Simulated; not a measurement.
# Racah parameters and Slater integrals of the screened Rh d shell in cubic KRhO₃

## What is wanted

A many-body model of a transition-metal oxide needs the Coulomb interaction within the d shell. Many codes accept only two or three numbers for it and rebuild the rest as if the ion were a free, spherical atom. This memo tests that shortcut for Rh in KRhO₃, taken as an ideal cubic perovskite. The cell is a model, relaxed without spin polarisation, and is not claimed to be a known phase.

Two exchange elements and one direct element fix the spherical model. Its other predictions are then held against elements from the same constrained RPA calculation. This tests the spherical form, not the accuracy of constrained RPA.

| quantity | symbol | value | unit | origin |
| --- | --- | --- | --- | --- |
| exchange element between x²−y² and xy | $J_{x^2-y^2,xy}$ | 0.386 | eV | computed [1] |
| exchange element between z² and xy | $J_{z^2,xy}$ | 0.663 | eV | computed [1] |
| direct element within one t₂g orbital | $U_{xy,xy}$ | 9.141 | eV | computed [1] |
| bare direct element within a t₂g orbital, a measure of its compactness | $V_{xy,xy}$ | 17.88 | eV | computed [1] |
| the same within an e_g orbital | $V_{z^2,z^2}$ | 18.58 | eV | computed [1] |

[1] Computed: unnamed code, constrained RPA on LDA, plane waves, PAW.

The model keeps both Rh d and anion p orbitals, and their mutual screening is left out of the interaction. The values belong to that choice of orbitals and energy window and should not be carried into a d-only model.

## The spherical model

Two assumptions are made: all five d orbitals share one radial function, and the interaction depends only on the distance between the electrons. Expanded in spherical harmonics, it then leaves three radial integrals, $F^0$, $F^2$ and $F^4$, because a product of two d functions contains only the angular momenta 0, 2 and 4. Racah's combinations are

$$A=F^0-\frac{F^4}{9},\qquad B=\frac{F^2}{49}-\frac{5F^4}{441},\qquad C=\frac{35F^4}{441}.$$

For real orbitals the relations needed are

$$J_{x^2-y^2,xy}=C,\qquad J_{xy,xz}=3B+C,\qquad J_{z^2,xy}=J_{z^2,x^2-y^2}=4B+C,$$

$$U_{m,m}=A+4B+3C,\qquad U_{m,m'}=U_{m,m}-2J_{m,m'}.$$

Both exchange inputs couple an $e_g$ to a $t_{2g}$ orbital. Cubic symmetry alone fixes all other exchange elements of that kind from these two, so they cannot test sphericity. Elements within $t_{2g}$ and within $e_g$ can.

## Working

The first exchange element is $C$ itself, 0.386 eV. The second gives

$$B=\frac{J_{z^2,xy}-J_{x^2-y^2,xy}}{4}=\frac{0.663-0.386}{4}=0.0693\ \text{eV}.$$

The direct element of a $t_{2g}$ orbital then fixes $A$:

$$A=U_{xy,xy}-4B-3C=9.141-4\times0.0693-3\times0.386=7.706\ \text{eV}.$$

Inverting Racah's definitions gives the Slater integrals:

$$F^4=\frac{441\,C}{35}=\frac{441\times0.386}{35}=4.86\ \text{eV},$$

$$F^2=49B+7C=49\times0.0693+7\times0.386=6.10\ \text{eV},$$

$$F^0=A+\frac{F^4}{9}=7.706+\frac{4.86}{9}=8.25\ \text{eV}.$$

Their ratio and the Slater-averaged Hund coupling are

$$\frac{F^4}{F^2}=\frac{4.86}{6.10}=0.797,\qquad J_S=\frac{F^2+F^4}{14}=\frac{6.10+4.86}{14}=0.783\ \text{eV}.$$

The predictions for the elements not used as input are

$$J_{xy,xz}=3B+C=3\times0.0693+0.386=0.594\ \text{eV},$$

$$J_{z^2,x^2-y^2}=4B+C=4\times0.0693+0.386=0.663\ \text{eV},$$

$$U_{xy,xz}=U_{xy,xy}-2J_{xy,xz}=9.141-2\times0.594=7.953\ \text{eV},$$

$$U_{z^2,z^2}=A+4B+3C=7.706+4\times0.0693+3\times0.386=9.141\ \text{eV}.$$

The second and fourth of these return input values. They still make claims: in a sphere, a turn by 45° about $z$ carries $xy$ into $x^2-y^2$ at no cost, and every d orbital has the same self-repulsion. A cubic site guarantees neither.

| step | symbol | value | unit |
| --- | --- | --- | --- |
| Racah C | $C$ | 0.386 | eV |
| Racah B | $B$ | 0.0693 | eV |
| Racah A | $A$ | 7.706 | eV |
| Slater integral F⁴ | $F^4$ | 4.86 | eV |
| Slater integral F² | $F^2$ | 6.10 | eV |
| Slater integral F⁰ | $F^0$ | 8.25 | eV |
| ratio F⁴/F² | $F^4/F^2$ | 0.797 | – |
| predicted exchange between two t₂g orbitals | $J_{xy,xz}$ | 0.594 | eV |
| predicted exchange between the two e_g orbitals | $J_{z^2,x^2-y^2}$ | 0.663 | eV |
| predicted direct element between two t₂g orbitals | $U'_{xy,xz}$ | 7.953 | eV |
| predicted direct element within an e_g orbital | $U_{z^2,z^2}$ | 9.141 | eV |
| Slater-averaged Hund coupling | $J_S$ | 0.783 | eV |

| quantity | by hand | reference | unit | hand value less reference |
| --- | --- | --- | --- | --- |
| exchange between t₂g orbitals | 0.594 | 0.579 (a) | eV | +0.015 (+2.6 %) |
| exchange between e_g orbitals | 0.663 | 0.671 (a) | eV | −0.0080 (−1.2 %) |
| direct element between t₂g orbitals | 7.953 | 7.986 (a) | eV | −0.033 (−0.4 %) |
| direct element within an e_g orbital | 9.141 | 9.454 (a) | eV | −0.31 (−3.3 %) |

(a) Full calculation, as in [1].

## What the misses show

The relations hold to within about 3 %, but the misses exceed the rounding and have a pattern. The full calculation puts the $e_g$ elements above the spherical prediction and the $t_{2g}$ exchange below it.

The bare direct elements show why. They are 18.58 eV for $e_g$ and 17.88 eV for $t_{2g}$, so the $e_g$ orbital is the more compact by this measure. Dividing the full calculation's screened elements by the bare ones shows that screening leaves nearly the same fraction of each, about 0.51. The higher $U$ on $e_g$ therefore comes from the larger bare repulsion in the more compact orbital, not from weaker screening. Mixing with the anions would be expected to spread the $e_g$ orbitals more, but here the anion p states have orbitals of their own.

The same cause accounts for most of the exchange misses, by the following argument. Stretching an orbital by some factor divides its bare Coulomb integrals by that factor, since $1/r_{12}$ is an inverse length. The bare elements differ by about 4 %. The input exchange elements contain each radial function twice and so lie midway to first order. Exchange within $t_{2g}$ should then fall about 2 % below the spherical value and exchange within $e_g$ about 2 % above it, if screening acts alike on both. The signs agree with the table and the sizes are close. The remainder may come from the angular shape of the orbitals or from a screened interaction that depends on more than distance; these data do not separate the two.

The miss in $U_{xy,xz}$ is not independent. It is nearly twice the miss in $J_{xy,xz}$ with the sign reversed, so the relation $U'=U-2J$ holds within the $t_{2g}$ shell almost to rounding.

## Values to use, and their doubt

The screened Rh shell is nearly spherical, and $J_S$ is the safest of the derived numbers. It is 7/5 of the mean exchange over the ten orbital pairs, and putting the full calculation's $t_{2g}$ and $e_g$ exchange into that mean lowers it by only about 0.005 eV. If the $t_{2g}$ shell of this d and p model is given a Kanamori interaction, it should instead take the directly computed exchange, 0.579 eV.

$F^0$ depends on the orbital used to anchor it: with the $e_g$ direct element and the same $B$ and $C$, it would be 0.31 eV higher.

The ratio $F^4/F^2$ is the most delicate result. If $B$ and $C$ were both taken from the exchange elements within $e_g$ and within $t_{2g}$, $B$ would be $0.671-0.579$, or about 0.09 eV, a third larger. $C=0.579-3B$ would fall to about 0.3 eV, and the ratio would drop to about 0.6. That choice mistakes the difference in orbital size for an angular effect; lowering the $e_g$ element and raising the $t_{2g}$ element by the estimated 2 % brings $B$ back to about 0.07 eV. The inputs used here share the same pair of radial functions and are the better choice. Their ratio lies above the unscreened one, which the bare direct elements of the same calculation put at about 0.7: screening weakens the smoother $F^2$ part more than $F^4$.

## What would do better

A code that accepts a full cubic interaction matrix should be given the computed elements directly, which removes the spherical error altogether. If only Slater integrals are accepted, they should be fitted to all elements at once. Doubt about the interaction itself calls for repeating the constrained RPA with another starting functional and energy window.

A neighbouring test is the direct repulsion between an $e_g$ and a $t_{2g}$ orbital. The same law says that $xy$ repels $x^2-y^2$ more strongly than it repels $z^2$, by twice the difference between the two input exchange elements. The full calculation confirms the order but gives a difference about 0.03 eV smaller. Both pairs involve the same two radial functions, so this miss points to angular shape or to the screened interaction rather than to orbital size.

Measured cost of this study's runs, whether or not they are used above (LDA, KRhO3, 5 atoms, cutoff 420 eV), on shared hosts:

| run | k-mesh | screening k-mesh | hardware | wall time |
| --- | --- | --- | --- | --- |
| cell relaxation | 6×6×6 | – | 4 threads of Arm Neoverse V1 | 6.3 s |
| SCF and constrained RPA | 8×8×8 | 4×4×4 | 4 threads of Arm Neoverse V2 | 2.3 min |
